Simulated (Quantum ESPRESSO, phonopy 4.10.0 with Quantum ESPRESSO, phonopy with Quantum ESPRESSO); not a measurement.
**MoS2, 1 layer: phonons by finite displacements**

How does MoS2, 1 layer vibrate?

Program: Quantum ESPRESSO 7.5. Level of theory: DFT PBEsol+D3(BJ), plane waves, GBRV ultrasoft pseudopotentials (first level). Results are calculated unless marked as measured.

## Step 1: The starting structure

The cell holds 3 atoms: 1 Mo and 2 S. Its edges and angles: a = 3.160 Å, b = 3.160 Å, c = 18.140 Å, α = 90.0°, β = 90.0°, γ = 120.0°. Vacuum lies along c.

## Step 2: Relaxing the cell, Quantum ESPRESSO PBEsol+D3(BJ)

A level has its own equilibrium cell, which is sought here; levels that aren't relaxed below take the first one's cell. Plane waves with GBRV ultrasoft potentials: the basis doesn't move with the atoms and converges with the cutoff.

The input, relax.py:

```python
import os
import numpy as np
from ase.io import read, write
from ase.calculators.espresso import Espresso, EspressoProfile
from ase.constraints import FixSymmetry
from ase.optimize import BFGS
from ase.filters import FrechetCellFilter

def calculator(label):
    return Espresso(profile=EspressoProfile(command='mpirun -n 4 pw.x -nk 4', pseudo_dir=os.path.abspath('pseudo')), directory=label,
                    pseudopotentials={'Mo': 'Mo.upf', 'S': 'S.upf'}, kpts=(9, 9, 1),
                    input_data=dict(ecutwfc=54.0, ecutrho=324.0, occupations='smearing', smearing='gaussian', degauss=0.002, conv_thr=1e-10,
                                    mixing_beta=0.7, electron_maxstep=200, tprnfor=True, tstress=True, disk_io='none', vdw_corr='dft-d3', dftd3_version=4))

atoms = read('POSCAR')
atoms.set_constraint(FixSymmetry(atoms, symprec=1e-3))
atoms.calc = calculator('relax')
opt = BFGS(FrechetCellFilter(atoms, mask=[1, 1, 0, 0, 0, 1]), trajectory='relax.traj')
if not opt.run(fmax=0.002, steps=80):
    raise RuntimeError('relaxation not converged')
print('cell', atoms.cell.cellpar().round(4), 'volume per atom', round(atoms.get_volume() / len(atoms), 4))
```

The input, POSCAR:

```
Mo S 
 1.0000000000000000
     1.5800000000000001   -2.7366402759588260    0.0000000000000000
     1.5800000000000001    2.7366402759588260    0.0000000000000000
     0.0000000000000000    0.0000000000000000   18.1400000000000006
 Mo  S  
   1   2
Direct
  0.3333333333333332  0.6666666666666665  0.5000000000000000
  0.6666666666666665  0.3333333333333333  0.5865490628445424
  0.6666666666666665  0.3333333333333333  0.4134509371554576
```

On the command line:

```
> python relax.py
```

Log:

```text
[clock times left out]
Step          Energy          fmax
BFGS:    0    -2552.787548        0.578481
BFGS:    1    -2552.799998        0.436837
BFGS:    2    -2552.812281        0.141862
BFGS:    3    -2552.812932        0.116975
BFGS:    4    -2552.814767        0.001645
cell [  3.1164   3.1164  18.14    90.      90.     120.    ] volume per atom 50.8569
```

The job ended after 82 s (4 MPI ranks of Arm Neoverse V2, shared host; 5.4 min of CPU time).

Step by step:

| step | energy less that of the first step (eV) | largest force (eV/Å) | volume (Å³) |
| --- | --- | --- | --- |
| 1 | 0.0000 | 0.4238 | 156.87 |
| 2 | -0.0125 | 0.2557 | 156.01 |
| 3 | -0.0247 | 0.1419 | 153.80 |
| 4 | -0.0254 | 0.1170 | 153.65 |
| 5 | -0.0272 | 0.0016 | 152.57 |

| cell as run | before | after | change |
| --- | --- | --- | --- |
| a (Å) | 3.160 | 3.116 | -1.4 % |
| b (Å) | 3.160 | 3.116 | -1.4 % |

The relaxed structure:

```
Mo S
1.0
     1.55819   -2.69887    0.00000
     1.55819    2.69887    0.00000
     0.00000    0.00000   18.14000
Mo S
1 2
Direct
  0.33333 0.66667 0.50000
  0.66667 0.33333 0.58615
  0.66667 0.33333 0.41385
```

Numbers from this step:

* area per atom: 2.804 Å²

The cutoff is raised for this step, since the stress converges more slowly than the forces and a low one would shrink the cell.

## Step 3: Forces on displaced supercells, Quantum ESPRESSO PBEsol+D3(BJ) (own cell)

Moving one atom of a 3×3×1 supercell by 0.02 Å and reading all forces gives a row of force constants; symmetry keeps the number of cells small.

The input, forces.py:

```python
import os
import numpy as np
from ase.io import read, write
from ase.calculators.espresso import Espresso, EspressoProfile
from glob import glob

def calculator(label):
    return Espresso(profile=EspressoProfile(command='mpirun -n 4 pw.x', pseudo_dir=os.path.abspath('pseudo')), directory=label,
                    pseudopotentials={'Mo': 'Mo.upf', 'S': 'S.upf'}, kpts=(3, 3, 1),
                    input_data=dict(ecutwfc=40.0, ecutrho=240.0, occupations='smearing', smearing='gaussian', degauss=0.002, conv_thr=1e-10,
                                    mixing_beta=0.7, electron_maxstep=200, tprnfor=True, tstress=False, disk_io='none', vdw_corr='dft-d3', dftd3_version=4))

forces = []
for name in sorted(glob('POSCAR-*')):
    atoms = read(name, format='vasp')
    atoms.calc = calculator(name.replace('POSCAR', 'disp'))
    forces.append(atoms.get_forces())
    print(name, 'energy', round(atoms.get_potential_energy(), 6), 'eV  largest force', round(float(abs(forces[-1]).max()), 5), 'eV/A', flush=True)
np.save('forces.npy', np.array(forces))
```

The input, POSCAR:

```
Mo S 
 1.0000000000000000
     1.5581943801191449   -2.6988718344346516    0.0000000000000000
     1.5581943801191449    2.6988718344346516    0.0000000000000000
     0.0000000000000000    0.0000000000000000   18.1400000000000006
 Mo  S  
   1   2
Direct
  0.3333333333333334  0.6666666666666667  0.5000000000000000
  0.6666666666666667  0.3333333333333334  0.5861482000000000
  0.6666666666666667  0.3333333333333334  0.4138518000000000
```

The input, displace.py:

```python
import phonopy
from phonopy.interface.calculator import read_crystal_structure, write_supercells_with_displacements

cell, info = read_crystal_structure('POSCAR', interface_mode='vasp')
ph = phonopy.Phonopy(cell, supercell_matrix=[3, 3, 1], primitive_matrix='P')
ph.generate_displacements(distance=0.02, is_diagonal=False)
write_supercells_with_displacements('vasp', ph.supercell, ph.supercells_with_displacements)
ph.save('phonopy_disp.yaml')
print(len(ph.supercells_with_displacements), 'displaced supercells of', len(ph.supercell), 'atoms')
```

On the command line:

```
> python displace.py
> python forces.py
```

Log:

```text
POSCAR-001 energy -22975.206518 eV  largest force 0.47863 eV/A
POSCAR-002 energy -22975.206159 eV  largest force 0.58699 eV/A
POSCAR-003 energy -22975.209612 eV  largest force 0.20791 eV/A
POSCAR-004 energy -22975.209002 eV  largest force 0.30138 eV/A
POSCAR-005 energy -22975.208897 eV  largest force 0.31492 eV/A
```

It took 40 min on 4 MPI ranks; 2.6 h of CPU time.

The largest force components lie between 0.21 and 0.59 eV/Å. The forces are taken at 40 Ry, well under the cutoff of the relaxation, so they carry a larger basis error.

## Step 4: Force constants by phonopy, Quantum ESPRESSO PBEsol+D3(BJ) (own cell)

Forces over shifts give the constants, symmetry fills in the rest, and the drift of the forces is removed so that the acoustic modes vanish at Γ. Only wavevectors that fit the supercell are exact.

The input, phonons.py:

```python
import numpy as np
import phonopy

ph = phonopy.load('phonopy_disp.yaml', produce_fc=False, is_nac=False)
f = np.load('forces.npy')
ph.forces = f - f.mean(axis=1, keepdims=True)
ph.produce_force_constants()
ph.symmetrize_force_constants()
ph.run_mesh([3, 3, 1], is_gamma_center=True)
for q, w, x in zip(ph.mesh.qpoints, ph.mesh.weights, ph.mesh.frequencies):
    print('q', np.round(q, 4), 'weight', w, 'THz', np.round(x, 3))
ph.run_mesh([15, 15, 1], is_gamma_center=True)
ph.run_thermal_properties(temperatures=[100, 300], cutoff_frequency=0.05)
for t, F, S, C in zip(*ph.thermal_properties.thermal_properties):
    print(f'T {t:.0f} K  F {F:.3f} kJ/mol  S {S:.3f} J/K/mol  Cv {C:.3f} J/K/mol')
```

On the command line:

```
> python phonons.py
```

Log:

```text
q [0. 0. 0.] weight 1 THz [-0.     0.     0.     8.669  8.669 11.726 11.726 12.283 14.34 ]
q [0.3333 0.     0.    ] weight 6 THz [ 3.937  4.214  6.529  9.205 10.218 10.738 11.38  12.337 12.513]
q [0.3333 0.3333 0.    ] weight 2 THz [ 5.481  5.653  7.159  9.865 10.244 10.259 11.527 11.755 12.013]
T 100 K  F 15.630 kJ/mol  S 13.158 J/K/mol  Cv 23.660 J/K/mol
T 300 K  F 7.939 kJ/mol  S 62.076 J/K/mol  Cv 62.183 J/K/mol
```

Worked out from the results:

```yaml
share_of_modes_beyond_3i_cm_minus1_on_the_dense_interpolated_mesh: 0
mean_frequency: 298.8 cm⁻¹
lowest_frequency_on_the_path: 0 cm⁻¹
highest_optical_zone_centre_mode_no_lo_to_term: 478.3 cm⁻¹
lowest_optical_zone_centre_mode: 289.2 cm⁻¹
lowest_mode_on_the_q_mesh_acoustic_ones_at_the_zone_centre_apart: 131.3 cm⁻¹
zero_point_energy_per_atom: 55.55 meV
heat_capacity_at_300_k: 20.77 J/(mol atoms K)
vibrational_entropy_at_300_k: 20.84 J/(mol atoms K)
```

No LO-TO term; unit eigenvectors of the mass-weighted matrix. The modes at Γ (shares of kinetic energy by element, %):

| mode | frequency (cm⁻¹) | Mo % | S % |
| --- | --- | --- | --- |
| 1 | 0.0 | 60 | 40 |
| 2 | 0.0 | 60 | 40 |
| 3 | 0.0 | 60 | 40 |
| 4 | 289.2 | 0 | 100 |
| 5 | 289.2 | 0 | 100 |
| 6 | 391.1 | 40 | 60 |
| 7 | 391.1 | 40 | 60 |
| 8 | 409.7 | 0 | 100 |
| 9 | 478.3 | 40 | 60 |

Displacements in mode 4 (289.2 cm⁻¹), the largest set to 1:
```
Mo1  0.00  0.00  0.00
S2  -1.00  0.25  0.00
S3   1.00 -0.25  0.00
```

Displacements in mode 9 (478.3 cm⁻¹), the largest set to 1:
```
Mo1  0.00  0.00  0.67
S2   0.00  0.00 -1.00
S3   0.00  0.00 -1.00
```

Frequencies (cm⁻¹) at each irreducible wavevector; negative means imaginary. Frequencies by wavevector:

| q (fractions) | star | mode 1 | mode 2 | mode 3 | mode 4 | mode 5 | mode 6 | mode 7 | mode 8 | mode 9 |
| --- | --- | --- | --- | --- | --- | --- | --- | --- | --- | --- |
| 0 0 0 | 1 | 0 | 0 | 0 | 289.2 | 289.2 | 391.1 | 391.1 | 409.7 | 478.3 |
| 0.3333 0 0 | 6 | 131.3 | 140.6 | 217.8 | 307 | 340.8 | 358.2 | 379.6 | 411.5 | 417.4 |
| 0.3333 0.3333 0 | 2 | 182.8 | 188.6 | 238.8 | 329.1 | 341.7 | 342.2 | 384.5 | 392.1 | 400.7 |

Phonopy, no LO-TO term. The phonon branches at the labelled points (cm⁻¹):

| point | branch 1 | branch 2 | branch 3 | branch 4 | branch 5 | branch 6 | branch 7 | branch 8 | branch 9 |
| --- | --- | --- | --- | --- | --- | --- | --- | --- | --- |
| Γ | 0 | 0 | 0 | 289 | 289 | 391 | 391 | 410 | 478 |
| halfway | 94 | 114 | 184 | 300 | 329 | 364 | 384 | 418 | 434 |
| M | 163 | 172 | 238 | 314 | 337 | 359 | 374 | 397 | 414 |
| halfway | 176 | 181 | 232 | 327 | 335 | 350 | 385 | 392 | 408 |
| K | 183 | 189 | 239 | 329 | 342 | 342 | 384 | 392 | 401 |
| halfway | 111 | 136 | 196 | 307 | 334 | 359 | 385 | 416 | 422 |
| Γ | 0 | 0 | 0 | 289 | 289 | 391 | 391 | 410 | 478 |

The phonon branches as a text plot (rows in cm⁻¹):

```
    468 |******                                           *******
    448 |      ***                                      **
    428 |         ****                              ****
    409 |********************************************************
    389 |***************   **************************************
    369 |      *******  *********                   ********
    349 |             ******* **********************
    329 |        *****     ***********************  ****
    309 |    **** ***************                 **********
    289 |*********                                      *********
    269 |
    249 |
    229 |               ************************
    209 |           ****                        ****
    189 |         **               *************    **
    169 |        *       *************      ******    **
    149 |             *****                     ****    **
    130 |      **   ****                          ****
    110 |    **   ****                              ****  **
     90 |      *****                                  ****
     70 |   ***  *                                      ******
     50 |   *  **                                         ******
     30 | *****                                             ****
     10 |***                                                  ***
         Γ                   M           K                      Γ
```

The phonon density of states has structure finer than the step of the table below, so its rows give means over 20 cm⁻¹, whole bins alone (the curve runs from -10 to 503 cm⁻¹). Peaks (cm⁻¹: height): Mo 173.8: 0.0211, 231.8: 0.0212, 386.6: 0.0365, 415.6: 0.0201; S 170.6: 0.0139, 231.8: 0.0124, 338.2: 0.0707, 354.4: 0.0477, 386.6: 0.0502, 415.6: 0.0602.

Phonopy on the run's constants, 21x21x1 mesh, Gaussian sigma 3.7 cm-1. The phonon density of states by wavenumber; means over each step; values in 1/cm⁻¹/cell:

| wavenumber (cm⁻¹) | Mo | S |
| --- | --- | --- |
| 0 | 2.9e-4 | 1.9e-4 |
| 20 | 0.00133 | 9.1e-4 |
| 40 | 0.00244 | 0.00172 |
| 60 | 0.00299 | 0.00219 |
| 80 | 0.00402 | 0.00298 |
| 100 | 0.00524 | 0.00390 |
| 120 | 0.00634 | 0.00475 |
| 140 | 0.00949 | 0.00691 |
| 160 | 0.0167 | 0.0116 |
| 180 | 0.0176 | 0.00992 |
| 200 | 0.00486 | 0.00231 |
| 220 | 0.0107 | 0.00586 |
| 240 | 0.00927 | 0.00535 |
| 260 | 4.1e-6 | 1.8e-6 |
| 280 | 9.3e-7 | 0.00228 |
| 300 | 8.9e-5 | 0.0238 |
| 320 | 3.1e-4 | 0.0324 |
| 340 | 4.7e-4 | 0.0500 |
| 360 | 0.00203 | 0.0314 |
| 380 | 0.0221 | 0.0326 |
| 400 | 0.0168 | 0.0297 |
| 420 | 0.0116 | 0.0318 |
| 440 | 0.00244 | 0.00347 |
| 460 | 0.00195 | 0.00286 |
| 480 | 7.3e-4 | 0.00109 |

Harmonic thermodynamic functions per atom, summed by phonopy over a mesh off the zone centre; melting is ignored. Thermodynamic functions:

| T (K) | F_vib (meV/atom) | S (J/mol-atom/K) | C_V (J/mol-atom/K) |
| --- | --- | --- | --- |
| 0 | 55.55 | 0 | 0 |
| 50 | 55.34 | 1.221 | 2.403 |
| 100 | 53.92 | 4.495 | 7.924 |
| 200 | 44.82 | 13.13 | 16.95 |
| 300 | 27.08 | 20.84 | 20.77 |
| 400 | 2.13 | 27.07 | 22.44 |
| 500 | -28.66 | 32.18 | 23.29 |
| 600 | -64.3 | 36.48 | 23.78 |
| 700 | -104.1 | 40.17 | 24.08 |
| 800 | -147.4 | 43.4 | 24.28 |
| 900 | -193.9 | 46.26 | 24.41 |
| 1000 | -243.2 | 48.84 | 24.51 |

The lowest mode on the 3×3×1 mesh, acoustic ones at Γ apart, lies at 131 cm⁻¹.

## Step 5: The level's own cell, Quantum ESPRESSO PBEsol+D2

A level has its own equilibrium cell, which is sought here; levels that aren't relaxed below take the first one's cell. Plane waves with GBRV ultrasoft potentials: the basis doesn't move with the atoms and converges with the cutoff.

The potential files stay those of the level before.

This step: DFT PBEsol+D2, plane waves, GBRV ultrasoft pseudopotentials (Quantum ESPRESSO 7.5).

Edit relax.py of step 2 so:

```diff
@@ -12,3 +12,3 @@
                     input_data=dict(ecutwfc=54.0, ecutrho=324.0, occupations='smearing', smearing='gaussian', degauss=0.002, conv_thr=1e-10,
-                                    mixing_beta=0.7, electron_maxstep=200, tprnfor=True, tstress=True, disk_io='none', vdw_corr='dft-d3', dftd3_version=4))
+                                    mixing_beta=0.7, electron_maxstep=200, tprnfor=True, tstress=True, disk_io='none', vdw_corr='grimme-d2'))
```

POSCAR is that of step 3.

On the command line:

```
> python relax.py
```

Log:

```text
[clock times left out]
Step          Energy          fmax
BFGS:    0    -2552.664083        0.279141
BFGS:    1    -2552.666127        0.227821
BFGS:    2    -2552.670843        0.119686
BFGS:    3    -2552.671339        0.097984
BFGS:    4    -2552.671887        0.011252
BFGS:    5    -2552.671894        0.001950
cell [  3.1452   3.1452  18.14    90.      90.     120.    ] volume per atom 51.8006
```

Elapsed: 97 s, on 4 MPI ranks; 6.4 min of CPU time.

Step by step:

| step | energy less that of the first step (eV) | largest force (eV/Å) | volume (Å³) |
| --- | --- | --- | --- |
| 1 | 0.0000 | 0.0085 | 152.57 |
| 2 | -0.0020 | 0.0223 | 152.98 |
| 3 | -0.0068 | 0.1197 | 154.89 |
| 4 | -0.0073 | 0.0980 | 155.11 |
| 5 | -0.0078 | 0.0113 | 155.45 |
| 6 | -0.0078 | 0.0011 | 155.40 |

| cell as run | before | after | change |
| --- | --- | --- | --- |
| a (Å) | 3.116 | 3.145 | +0.9 % |
| b (Å) | 3.116 | 3.145 | +0.9 % |

The relaxed structure:

```cif
data_structure
_symmetry_space_group_name_H-M 'P 1'
_symmetry_Int_Tables_number 1
_cell_length_a 3.1452
_cell_length_b 3.1452
_cell_length_c 18.1400
_cell_angle_alpha 90.000
_cell_angle_beta 90.000
_cell_angle_gamma 120.000
_cell_volume 155.40
loop_
_atom_site_label
_atom_site_type_symbol
_atom_site_fract_x
_atom_site_fract_y
_atom_site_fract_z
_atom_site_occupancy
Mo1 Mo 0.33333 0.66667 0.50000 1
S2 S 0.66667 0.33333 0.58563 1
S3 S 0.66667 0.33333 0.41437 1
```

Worked out from the results:

- area per atom: 2.856 Å²

The cutoff is raised for this step, since the stress converges more slowly than the forces and a low one would shrink the cell.

## Step 6: Displaced cells, Quantum ESPRESSO PBEsol+D2 (own cell)

Edit forces.py of step 3 so:

```diff
@@ -10,3 +10,3 @@
                     input_data=dict(ecutwfc=40.0, ecutrho=240.0, occupations='smearing', smearing='gaussian', degauss=0.002, conv_thr=1e-10,
-                                    mixing_beta=0.7, electron_maxstep=200, tprnfor=True, tstress=False, disk_io='none', vdw_corr='dft-d3', dftd3_version=4))
+                                    mixing_beta=0.7, electron_maxstep=200, tprnfor=True, tstress=False, disk_io='none', vdw_corr='grimme-d2'))
```

The input, POSCAR:

```
Mo S 
 1.0000000000000000
     1.5725849944514614   -2.7237971096103513    0.0000000000000000
     1.5725849944514614    2.7237971096103513    0.0000000000000000
     0.0000000000000000    0.0000000000000000   18.1400000000000006
 Mo  S  
   1   2
Direct
  0.3333333333333333  0.6666666666666666  0.5000000000000000
  0.6666666666666666  0.3333333333333333  0.5856279000000000
  0.6666666666666666  0.3333333333333333  0.4143721000000000
```

displace.py is that of step 3.

On the command line:

```
> python displace.py
> python forces.py
```

Log:

```text
POSCAR-001 energy -22973.921287 eV  largest force 0.45908 eV/A
POSCAR-002 energy -22973.92093 eV  largest force 0.56282 eV/A
POSCAR-003 energy -22973.924265 eV  largest force 0.1979 eV/A
POSCAR-004 energy -22973.923556 eV  largest force 0.29632 eV/A
POSCAR-005 energy -22973.923586 eV  largest force 0.30287 eV/A
```

It took 40 min on 4 MPI ranks.

The largest force components lie between 0.20 and 0.56 eV/Å. The forces are taken at 40 Ry, well under the cutoff of the relaxation, so they carry a larger basis error.

(Continued in part 2 of 2.)

[Host names and launcher messages were left out of these logs when they were recorded.]

[Logs are printed without paths, hosts, clocks, repeated set-up lines and the standing remarks that a program may print on its own settings, such as how far it seeks lower states.]

[Hosts, paths, dates, database ids (printed as entryN), source tags and the programs' standing remarks are cut or masked in the printed files.]
